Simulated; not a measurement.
# MoS2/WS2 (heterobilayer): band gap by G0W0 on PBEsol, part 2 of 2

How far does one-shot GW move the PBEsol gap of MoS2/WS2 (heterobilayer)?

PBEsol, then G0W0 on it, plane waves, PAW. Known limits of the many-body steps: finite bands, screening cutoff and k mesh; no spin-orbit coupling in G0W0.

So far. Step 2 (Bands along the symmetry lines): Over mesh and path the gap is 1.106 eV, from k = Γ to k = (0.167, 0.167, 0.000). The least direct gap found is 1.815 eV, at k = (0.333, 0.333, 0.000). On the 9×9×1 mesh alone the same run gives 1.182 eV, so that mesh misses an edge of PBEsol: 1.182 − 1.106 = +0.076 eV. The program's warnings for this run: xc potential rough in thin density.

In doubt: masses and optical values from hybrid runs of this build are listed as unsure (in some of the runs), which bears on the screening that GW takes from such a start.

### 3. The quasiparticle correction

G0W0 replaces the xc potential by a self-energy built once from the orbitals of the start. Levels are corrected in the window of bands that the input names, at points of the mesh.

This step: G0W0 on PBEsol, plane waves, PAW.

input.yaml reads:

```yaml
crystal:
  lattice:
    - [3.1189453554, 0.0, 0.0]
    - [-1.5594726777, 2.7010859108, 0.0]
    - [0.0, 0.0, 41.1]
  atoms:
    - { symbol: Mo, position: [0.3333333333, 0.6666666667, 0.4289280435] }
    - { symbol: S, position: [0.6666666667, 0.3333333333, 0.4668420277] }
    - { symbol: S, position: [0.6666666667, 0.3333333333, 0.3908931614] }
    - { symbol: W, position: [0.6666666667, 0.3333333333, 0.5708338838] }
    - { symbol: S, position: [0.0, 0.0, 0.6091068386] }
    - { symbol: S, position: [0.0, 0.0, 0.5325908099] }
  periodic: [true, true, false]
kpoints:
  mp_grid: { grid: [9, 9, 1] }
hamiltonian:
  xc: pbesol
scf:
  occupations: { method: fixed }
  convergence: { dr2_threshold: 1.0e-10 }
gw:
  n_empty_bands: 671
  ecut_chi: 90.0
  qp_bands: [v2, c2]
  qp_kpoints: band_edges
  screening: { model: contour_deformation }
```

Run with:

```bash
$ dft run input.yaml --threads 3 --pin off --max-ram 92160MiB --backend cuda --events-out ev --progress --plain --runs-dir out --devices 1 --max-vram 13GiB  # rebuilt from the run's record
```

Numbers of over 12 decimals in the logs are rounded to 6 here.

The program printed:

```text
GPUs: using 1 of 1 available (devices: 1).
[...]
GPU FFT provider: cuFFT
GPU libraries: cuBLAS 13.8.2, cuFFT 12.4.0, cuSOLVER 12.3.4
Crystal: 6 atoms, lattice volume = 346.249 Å³
Basis set: ecut = 420 eV, 6713 PW (Γ)
Bands: 32, of which v1, the nominal top of the filled ones, is band 26 counted from 1 (25 counted from 0)
Symmetry: 6 space group operations
[...]
k-points: 12 of 81 (time reversal used)
[...]
GPU buffer pool allocated for 165888 grid points (all kernels)
[...]
SCF iter   1: F=—  HF=-18699.170293 eV  |F-HF|=—  |Δ(HF+E_count)|=         —  Δρ=4.43e-3  dr2=1.29e-1  ethr=1.77e-3  ⟨swp⟩=7.3  Hψ=2364  notcnv=0  defer=44
[...]
SCF iter  14: F=-18699.167502 eV  HF=-18699.167502 eV  |F-HF|=4.37e-11  |Δ(HF+E_count)|=  2.18e-11  Δρ=3.88e-8  dr2=1.16e-11  ethr=1.00e-12  ⟨swp⟩=12.8  Hψ=1977  notcnv=0
SCF 1 converged in 14 iterations: F = -18699.167502 eV  dr2 = 1.16e-11
[...]
NSCF: frozen V_eff on 12 k-points, pencils in batches of 32, up to order 128
the band table was solved once the SCF had ended and its energy, with any forces and stress, was formed, with the checks that follow a solve (2242 applications of the Hamiltonian). They found nothing against the state; the energy, forces and stress were not computed again (output.eigenvalues in the input reference)
[...]
NSCF: frozen V_eff on 12 k-points
G₀W₀ screening: q 1/12
[... further progress lines ...]
[...]
SCF converged after 14 iterations
Free energy (F): -18699.167502 eV
[...]
Internal energy: -18699.167502 eV  (E = F + TS)
E sigma→0 (E₀):  -18699.167502 eV
Fermi energy:    -5.174414 eV
[...]
--- Band table (eV; the first three rows and the last of 12) ---
  k-point 0: bands = [... 22 lower, -7.3005, -7.2283, -6.2355, -5.1744, -2.9836, -2.9836, -2.7539, -2.7539, ... 2 higher]
  k-point 1: bands = [... 22 lower, -7.2529, -6.7838, -6.2615, -5.5379, -3.1720, -3.1299, -2.9759, -2.9695, ... 2 higher]
  k-point 2: bands = [... 22 lower, -7.5383, -6.9657, -6.6259, -6.4329, -3.7621, -3.3517, -3.3047, -3.0564, ... 2 higher]
  k-point 11: bands = [... 22 lower, -8.3159, -8.0383, -5.8545, -5.8075, -3.9927, -3.7456, -2.9010, -2.6448, ... 2 higher]
--- G₀W₀: contour deformation, 7 samples at zero and on the imaginary axis and 2 off it, 81 q-points, 671 empty bands' worth ---
  eigenvalues of the whole cell's RPA ε∞ on this k-mesh (on a slab, of 1 + 4πα/V) = 1.2453, 4.9809, 4.9809; static W/v taken at q = 0 is 0.376084
  gw.qp_kpoints: band_edges: 10 of 12 stored k-points solved, in 1 pass; an edge of the gap read off the rows below is read off those points alone
    valence top: of the k-points left out ik 8 came nearest to being solved in a further pass, in band 25 (counted from 1, as in the quasiparticle table): it holds the edge there only if its correction is more favourable than any solved in that band by at least 1.057 eV; those differ by 0.286 eV
    conduction bottom: of the k-points left out ik 8 came nearest to being solved in a further pass, in band 27 (counted from 1, as in the quasiparticle table): it holds the edge there only if its correction is more favourable than any solved in that band by at least 0.537 eV; those differ by 0.193 eV
    ik  band        ε_KS         Σx   Σc(E_QP)       V_xc       Z   E_QP_lin       E_QP  E_QP is
     0    25     -6.2355   -18.4546     1.0137   -17.3243  0.7368    -6.3524    -6.3521  root
     0    26     -5.1744   -19.3021     0.6109   -18.6222  0.7454    -5.2436    -5.2435  root
     0    27     -2.9836   -13.7282    -4.0507   -18.4013  0.7371    -2.3522    -2.3613  root
     0    28     -2.9836   -13.7282    -4.0507   -18.4013  0.7371    -2.3522    -2.3613  root
     1    25     -6.2615   -18.7181     1.0505   -17.5571  0.7365    -6.3723    -6.3720  root
     1    26     -5.5379   -19.2861     0.8008   -18.4052  0.7438    -5.6180    -5.6179  root
     1    27     -3.1720   -13.5141    -3.9887   -18.0758  0.7328    -2.5908    -2.5990  root
     1    28     -3.1299   -13.7785    -4.1056   -18.5090  0.7395    -2.4958    -2.5050  root
     2    25     -6.6259   -19.0678     1.2179   -17.7269  0.7361    -6.7492    -6.7488  root
     2    26     -6.4329   -19.2531     1.1679   -18.0231  0.7338    -6.4951    -6.4950  root
     2    27     -3.7621   -13.3754    -3.8152   -17.7339  0.7441    -3.2128    -3.2188  root
     2    28     -3.3517   -14.3803    -3.9259   -18.9075  0.7311    -2.7417    -2.7504  root
     3    25     -7.1124   -19.6296     1.9297   -17.5196  0.7307    -7.2934    -7.2927  root
     3    26     -6.8844   -18.9565     1.3675   -17.5255  0.7284    -6.9480    -6.9479  root
     3    27     -3.5486   -14.1010    -4.1253   -18.8451  0.7360    -2.9208    -2.9298  root
     3    28     -3.5158   -15.3957    -4.1600   -20.2619  0.7271    -2.7975    -2.8097  root
     5    25     -6.4401   -19.1460     1.1717   -17.8718  0.7347    -6.5428    -6.5426  root
     5    26     -6.1645   -19.3142     1.1009   -18.1263  0.7389    -6.2516    -6.2514  root
     5    27     -3.7202   -13.3317    -3.7350   -17.5907  0.7449    -3.1906    -3.1961  root
     5    28     -3.4432   -13.7049    -3.9064   -18.2026  0.7385    -2.8442    -2.8520  root
     6    25     -6.7677   -19.4884     1.3561   -17.9930  0.7368    -6.9074    -6.9071  root
     6    26     -6.7187   -19.7258     1.3105   -18.3975  0.7265    -6.7365    -6.7365  root
     6    27     -3.9891   -13.5551    -3.7056   -17.8097  0.7471    -3.4343    -3.4401  root
     6    28     -3.6095   -14.0654    -3.9485   -18.6219  0.7409    -2.9936    -3.0016  root
     7    25     -6.6135   -19.0254     1.3326   -17.5006  0.7446    -6.8066    -6.8058  root
     7    26     -6.5068   -19.3062     1.2472   -18.0118  0.7326    -6.5541    -6.5540  root
     7    27     -3.6484   -14.6500    -4.0333   -19.3292  0.7360    -2.9932    -3.0026  root
     7    28     -3.1851   -15.2135    -4.3039   -20.1767  0.7322    -2.5144    -2.5260  root
     9    25     -6.6236   -19.3722     1.1942   -18.0821  0.7372    -6.7198    -6.7196  root
     9    26     -6.5155   -19.6042     1.1567   -18.4165  0.7331    -6.5465    -6.5465  root
     9    27     -3.9033   -13.8498    -3.7343   -18.1477  0.7463    -3.3335    -3.3396  root
     9    28     -3.2974   -13.8124    -3.9513   -18.3337  0.7419    -2.7198    -2.7274  root
    10    25     -6.2058   -18.8355     0.8015   -17.9288  0.7469    -6.3112    -6.3110  root
    10    26     -6.1477   -19.2203     0.7553   -18.4923  0.7357    -6.1204    -6.1204  root
    10    27     -3.6682   -15.8363    -3.9769   -20.5105  0.7286    -2.9597    -2.9710  root
    10    28     -3.2821   -15.5298    -3.9548   -20.0678  0.7435    -2.6914    -2.6990  root
    11    25     -5.8545   -19.2863     0.4333   -18.9466  0.7356    -5.7609    -5.7608  root
    11    26     -5.8075   -18.8226     0.4830   -18.2474  0.7515    -5.8998    -5.8996  root
    11    27     -3.9927   -16.1786    -3.7719   -20.6675  0.7321    -3.2652    -3.2758  root
    11    28     -3.7456   -15.8539    -3.6985   -20.1369  0.7517    -3.1549    -3.1611  root
```

Run time: 80 s. Hardware: 1 × NVIDIA H100 80GB HBM3 (shared by 6 runs) with 3 threads of AMD EPYC 7R13 (Zen 3), shared host; peak memory 3.2 GiB.

This step gave:

| Property | Result |
| --- | --- |
| bands summed | 697 |
| plane waves in the screening matrix | 717 |
| q-points in the mesh | 81 |
| G0W0 gap over the corrected points | 1.803 eV |
| k of the valence top | 0, 0, 0 |
| k of the conduction bottom | 0.1111, 0.2222, 0 |
| starting gap on the mesh | 1.182 eV |
| Z at the valence top | 0.7454 |
| Z at the conduction bottom | 0.7471 |
| least direct G0W0 gap over the corrected points | 2.485 eV |

Over 10 of 12 irreducible mesh points the G0W0 gap is 1.803 eV, from k = Γ to k = (0.111, 0.222, 0.000). The PBEsol gap of this run on the mesh is 1.182 eV. Other states bound it: the two that bound the G0W0 gap lie 1.185 eV apart in PBEsol, so state for state the correction is 1.803 − 1.185 = +0.618 eV, while gap against gap it is 1.803 − 1.182 = +0.621 eV.

Labels follow the order of the start: v1 is the top filled band, c1 the lowest empty one; levels that stay degenerate share a row, the window can cut a multiplet, doubted levels are not marked in this list, bands outside the window were not corrected, and the list may be a part of the corrected levels. The levels before and after the correction (eV, zero at the valence-band top of each column):

|  | conduction bottom | valence top |
| --- | --- | --- |
| Kohn-Sham | 1.18 | 0.00 |
| G0W0 | 1.80 | 0.00 |

|  | level | occupation | energy (eV) |
| --- | --- | --- | --- |
| Kohn-Sham | Γ v2 | 2 | -1.061 |
| Kohn-Sham | Γ v1 | 2 | 0.000 |
| Kohn-Sham | Γ c1-c2 | 0 | 2.191 |
| Kohn-Sham | (0.111 0.222 0) v2 | 2 | -1.593 |
| Kohn-Sham | (0.111 0.222 0) v1 | 2 | -1.544 |
| Kohn-Sham | (0.111 0.222 0) c1 | 0 | 1.185 |
| Kohn-Sham | (0.111 0.222 0) c2 | 0 | 1.565 |
| G0W0 | Γ v2 | 2 | -1.109 |
| G0W0 | Γ v1 | 2 | 0.000 |
| G0W0 | Γ c1-c2 | 0 | 2.882 |
| G0W0 | (0.111 0.222 0) v2 | 2 | -1.664 |
| G0W0 | (0.111 0.222 0) v1 | 2 | -1.493 |
| G0W0 | (0.111 0.222 0) c1 | 0 | 1.803 |
| G0W0 | (0.111 0.222 0) c2 | 0 | 2.242 |

The parts of the quasiparticle energy for the two states that bound the G0W0 gap, in eV on the run's own scale (QP = start + Σx + Σc − Vxc, with Σc at the quasiparticle energy):

| edge | k | band | start | Σx | Σc | Vxc | Z | QP |
| --- | --- | --- | --- | --- | --- | --- | --- | --- |
| valence top | Γ | 26 | −5.174 | −19.302 | 0.611 | −18.622 | 0.745 | −5.244 |
| conduction bottom | (0.111, 0.222, 0.000) | 27 | −3.989 | −13.555 | −3.706 | −17.810 | 0.747 | −3.440 |

### 4. Spin-orbit coupling

This run has two-component orbitals with spin-orbit coupling.

This step: DFT, PBEsol with spin-orbit coupling, plane waves, PAW.

input.yaml, the sections that differ from step 3:

```yaml
kpoints:
  mp_grid: { grid: [9, 9, 1] }
  band_path:
    path:
      - [0.0, 0.0, 0.0]
      - [0.5, 0.0, 0.0]
      - [0.3333333333, 0.3333333333, 0.0]
      - [0.1666666667, 0.1666666667, 0.0]
    npoints: 1
scf:
  occupations: { method: fermi_dirac, width: 0.02 }
  n_extra_bands: 12
magnetization:
  noncollinear: true
  spin_orbit: true
output:
  eigenvalues: true
# crystal, hamiltonian: as in step 3
# gw: removed
```

The program printed:

```text
[...]
GPUs: using 1 of 1 available (devices: 1).
[...]
non-collinear run that drives no moment, with spin-orbit: no starting moment large enough to seed its density (crystal.atoms[].spin), no starting occupations that ask for one, no magnetisation constraint and no magnetic field, so the semilocal B_xc is pinned to zero
[...]
GPU FFT provider: cuFFT
GPU libraries: cuBLAS 13.8.2, cuFFT 12.4.0, cuSOLVER 12.3.4
Crystal: 6 atoms, lattice volume = 346.249 Å³
Basis set: ecut = 420 eV, 6713 PW (Γ)
Bands: 64, of which v1, the nominal top of the filled ones, is band 52 counted from 1 (51 counted from 0)
Symmetry: 6 space group operations + 6 with time reversal
[...]
k-points: 12 of 81 (time reversal used)
Projection manifold: j_resolved (fully-relativistic pseudo-atomic orbitals)
[...]
GPU buffer pool allocated for 165888 grid points (all kernels)
[...]
SCF iter   1: F=—  HF=-18726.210392 eV  |F-HF|=—  |Δ(HF+E_count)|=         —  Δρ=3.76e-2  dr2=6.70e0  dr2_m=0.00e0 (ungated)  ethr=3.10e-3  |M|=0.00e0 ∫|m|=0.00e0 μB  |m|>n=0.0e0 m-floor=0.0e0 τ_xc=0.0e0  β_m=0.30  ⟨swp⟩=12.0  Hψ=5774  notcnv=0
[...]
spin=Noncollinear: Resta preconditioning applied to the charge; magnetization (m_x, m_y, m_z) channels mix plain (no charge-response kernel on spin).
SCF iter   2: F=—  HF=-18724.811235 eV  |F-HF|=—  |Δ(HF+E_count)|=    1.40e0  Δρ=1.70e-2  dr2=1.25e0  dr2_m=0.00e0 (ungated)  ethr=3.10e-3  |M|=0.00e0 ∫|m|=0.00e0 μB  |m|>n=0.0e0 m-floor=0.0e0 τ_xc=0.0e0  β_m=0.35  ⟨swp⟩=4.1  Hψ=1873  notcnv=0  defer=72
[...]
SCF iter  13: F=-18724.441206 eV  HF=-18724.441206 eV  |F-HF|=2.96e-9  |Δ(HF+E_count)|=   5.48e-9  Δρ=1.20e-6  dr2=7.01e-9  dr2_m=0.00e0 (ungated)  ethr=1.92e-10  |M|=0.00e0 ∫|m|=0.00e0 μB  |m|>n=0.0e0 m-floor=0.0e0 τ_xc=0.0e0  ⟨swp⟩=16.9  Hψ=3638  notcnv=0
SCF 1 converged in 13 iterations: F = -18724.441206 eV  dr2 = 7.01e-9
[...]
concurrent solve slots: 2 of 3 are kept, ahead of what memory takes: no pass of the eigensolver takes more rounds on 2
[...]
SCF converged after 13 iterations
Magnetization: |M| = 0.0000 μB,  M = (+0.0000, +0.0000, +0.0000) μB
Absolute magnetization: 0.0000 μB (∫|m|)
  site 0: m = (+0.0000, +0.0000, +0.0000) μB, |m| = 0.0000 μB  (R = 0.98 Å)
  site 1: m = (+0.0000, +0.0000, +0.0000) μB, |m| = 0.0000 μB  (R = 0.98 Å)
  site 2: m = (+0.0000, +0.0000, +0.0000) μB, |m| = 0.0000 μB  (R = 0.98 Å)
  site 3: m = (+0.0000, +0.0000, +0.0000) μB, |m| = 0.0000 μB  (R = 0.99 Å)
  site 4: m = (+0.0000, +0.0000, +0.0000) μB, |m| = 0.0000 μB  (R = 0.99 Å)
  site 5: m = (+0.0000, +0.0000, +0.0000) μB, |m| = 0.0000 μB  (R = 0.99 Å)
Free energy (F): -18724.441206 eV
[...]
Internal energy: -18724.441206 eV  (E = F + TS)
E sigma→0 (E₀):  -18724.441206 eV
Fermi energy:    -4.625860 eV
[...]
--- Band table (eV; the first three rows and the last of 12) ---
  k-point 0: bands = [... 48 lower, -6.2127, -6.2127, -5.1644, -5.1644, -3.0211, -3.0211, -2.9605, -2.9605, ... 8 higher]
  k-point 1: bands = [... 48 lower, -6.2458, -6.2431, -5.5352, -5.5240, -3.2050, -3.1885, -3.1471, -3.1381, ... 8 higher]
  k-point 2: bands = [... 48 lower, -6.6129, -6.6055, -6.4345, -6.4159, -3.7815, -3.7660, -3.3946, -3.3809, ... 8 higher]
  k-point 11: bands = [... 48 lower, -6.0043, -5.9250, -5.7800, -5.5979, -3.9968, -3.9934, -3.7963, -3.7526, ... 8 higher]
```

Run time: 4.7 s. Hardware: 1 × NVIDIA H100 80GB HBM3 (shared by 6 runs) with 3 threads; peak memory 1.1 GiB; 8.5 s of CPU time.

This step gave:

- gap: 1.029 eV
- valence top at: Γ
- conduction bottom at: k = (0.167, 0.167, 0.000)
- least direct gap: 1.601 eV
- cell height: 41.10 Å
- thickness between outer atoms: 8.969 Å
- ionisation potential (top face): 5.080 eV
- electron affinity (top face): 4.050 eV

Over mesh and listed points the gap is 1.029 eV, from k = Γ to k = (0.167, 0.167, 0.000). The least direct gap found is 1.601 eV, at k = (0.333, 0.333, 0.000). On the 9×9×1 mesh alone the same run gives 1.114 eV, so that mesh misses an edge of PBEsol+SOC: 1.114 − 1.029 = +0.085 eV. PBEsol+SOC against PBEsol: 1.029 − 1.106 = −0.077 eV, with the same mesh, set of files (read in its fully relativistic form for the spin-orbit run) and cutoff, and both edges at the same k points. The spin-orbit run sees mesh and listed points alone, so its gap is an upper bound: the coupling can move an edge off these points, the more so as this crystal has no centre of inversion, and the change over the zone, its sign included where it is small, is not known.

### 5. The runs together

Each gap is the least one over the points named; times are wall times on shared hosts, not benchmarks. A G0W0 time includes the run's own self-consistent start. Runs with listed points see these and the mesh alone, so an edge that moves elsewhere is missed. Rows marked * are further runs, not shown as steps, whose inputs differ from the G0W0 step on the same start in the columns given; solver thresholds can differ too.

| level | mesh | files, cutoff | bands summed, screening | points | gap (eV) | valence top | conduction bottom | least direct gap (eV) | time |
| --- | --- | --- | --- | --- | --- | --- | --- | --- | --- |
| PBEsol | 9×9×1 | soft_2 PAW, 420 eV | - | mesh and path | 1.106 | Γ | (0.167, 0.167, 0.000) | 1.815 | 6.6 s |
| PBEsol+SOC | 9×9×1 | soft_2 PAW, 420 eV | - | mesh and listed points | 1.029 | Γ | (0.167, 0.167, 0.000) | 1.601 | 4.7 s |
| G0W0@PBEsol* | 9×9×1 | soft_2 PAW, 420 eV | 303, 50 eV | 10 of 12 irreducible mesh points | 1.743 | Γ | (0.111, 0.222, 0.000) | 2.499 | 32 s |
| G0W0@PBEsol | 9×9×1 | soft_2 PAW, 420 eV | 697, 90 eV | 10 of 12 irreducible mesh points | 1.803 | Γ | (0.111, 0.222, 0.000) | 2.485 | 80 s |

### 6. Results

```yaml
pbesol_gap_over_mesh_and_path: 1.106 eV, from k = Γ to k = (0.167, 0.167, 0.000)
g0w0_pbesol_gap_over_10_of_12_irreducible_mesh_points: 1.803 eV, from k = Γ to k = (0.111, 0.222, 0.000)
pbesol_soc_gap_over_mesh_and_listed_points: 1.029 eV
gw_settings: 9×9×1 mesh, 671 empty bands, screening to 90 eV
known_limits: finite bands, screening cutoff and k mesh; no spin-orbit coupling in G0W0
```

Over 10 of 12 irreducible mesh points the G0W0 gap is 1.803 eV, from k = Γ to k = (0.111, 0.222, 0.000). The PBEsol gap of this run on the mesh is 1.182 eV. Other states bound it: the two that bound the G0W0 gap lie 1.185 eV apart in PBEsol, so state for state the correction is 1.803 − 1.185 = +0.618 eV, while gap against gap it is 1.803 − 1.182 = +0.621 eV. The valence state moves by −5.244 − (−5.174) = −0.070 eV and the conduction state by −3.440 − (−3.989) = +0.549 eV, on the run's own scale; with 303 bands the edge states move by +0.262 and +0.820 eV, so the split between the edges depends on the bands and cutoff. Over mesh and path, PBEsol puts the conduction bottom at k = (0.167, 0.167, 0.000), where no G0W0 correction was computed. The G0W0 gap over the whole zone is therefore not known from this run; at its settings it can only be equal to or under the 1.803 eV found, and no correction is carried over from another point. For the start itself the gap is 1.106 eV over mesh and path and 1.182 eV on the mesh of the G0W0 run. From 303 bands and 50 eV to 697 bands and 90 eV the gap moves by 1.803 − 1.743 = +0.060 eV; bands and screening cutoff rise together, so their parts are not told apart. Two runs can't test a law of convergence, so the limit is not known. G0W0 on other starts in this series, not shown as steps and not all at these settings: 2.008 eV on HSE06 (9×9×1, soft_2 PAW, 337 bands, 54 eV). PBEsol+SOC against PBEsol: 1.029 − 1.106 = −0.077 eV, with the same mesh, set of files (read in its fully relativistic form for the spin-orbit run) and cutoff, and both edges at the same k points. The spin-orbit run sees mesh and listed points alone, so its gap is an upper bound: the coupling can move an edge off these points, the more so as this crystal has no centre of inversion, and the change over the zone, its sign included where it is small, is not known. What spin-orbit coupling does to the G0W0 levels was not computed, so no sum with the G0W0 gap is formed. The G0W0 runs are scalar-relativistic. No pair of G0W0 runs that differ in the mesh alone is shown (9×9×1 is a supercell whose nearest images lie 28 Å apart), so the error from the mesh is not known here. G0W0 is shown with one set of atomic data (soft_2 PAW), so the error from the files is not known here.

[Paths, hosts, dates, memory and timing lines, banners, echoed tables and standing remarks are left out of the program output.]

[Logs are printed without paths, hosts, clocks, repeated set-up lines and the standing remarks that a program may print on its own settings, such as how far it seeks lower states.]

[Runs of the session that timed out or met a known fault of the program may be left out.]

[Cells called generated may have been cut or substituted from an entry of the Crystallography Open Database or the Materials Project.]

[Hosts, paths, dates, database ids (printed as entryN), source tags and the programs' standing remarks are cut or masked in the printed files.]
